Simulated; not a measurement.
Computed results, one entry a study.

### Zn2Ge (model cell, started as cuprite): phonons and vibrational spectra

The structure is cubic, space group Pn-3m (No. 224). Conventional cell: a = 5.422 Å, b = 5.422 Å, c = 5.422 Å, α = 90.00°, β = 90.00°, γ = 90.00°. Nearest to Ge lie 4 Zn at 2.35 Å. Nearest to Zn lie 2 Ge at 2.35 Å. Farther neighbours are not listed.

```
method                                                  : DFT r2SCAN, scalar-relativistic, plane waves, PAW
program                                                 : unnamed code
settings of one run                                     : cutoff 500 eV, 4×4×4 k-mesh, 1×1×1 q-mesh, fixed occupations
cost                                                    : 3 runs, 1.9 min in all on 8 threads of Arm Neoverse V1, shared host (the runs of this entry)
notes                                                   : The structure was built from a prototype and need not be the compound’s stable phase. In doubt: the program warns that the response may not be converged on this k-mesh (in some of the runs), which bears on the force constants and all frequencies. The program’s warnings: field response mesh resolution, phonon interpolation lacks quadrupole term and vibrations at or below zero. The q mesh is too sparse to interpolate, so only the solved wavevectors are given. The program warns that the interpolation holds no quadrupole term, so branches close to Γ can be off in this crystal. [rest of the remark cut]
space group after relaxation (within 0.01 Å)            : Pn-3m
volume per atom                                         : 26.6 Å³
gap on the k-mesh                                       : 0.961 eV
highest optical mode at the zone centre (no LO-TO term) : 314 cm⁻¹
top of the zone-centre spectrum with the field          : 322 cm⁻¹
lowest optical zone-centre mode                         : 28.4 cm⁻¹
lowest mode on the q mesh (acoustic modes at Γ apart)   : 28.4 cm⁻¹
imaginary modes on the 1×1×1 q mesh                     : none
```

The structure is a minimum as far as tested: no mode is imaginary at the 1 irreducible wavevectors of the 1×1×1 mesh, and the softest away from the acoustic zeros lies at 28 cm⁻¹. Without the field, the optical modes at Γ span 28 to 314 cm⁻¹.

[Logs are printed without paths, hosts, clocks, repeated set-up lines and the standing remarks that a program may print on its own settings, such as how far it seeks lower states.]

[Hosts, paths, dates, database ids (printed as entryN), source tags and the programs' standing remarks are cut or masked in the printed files.]
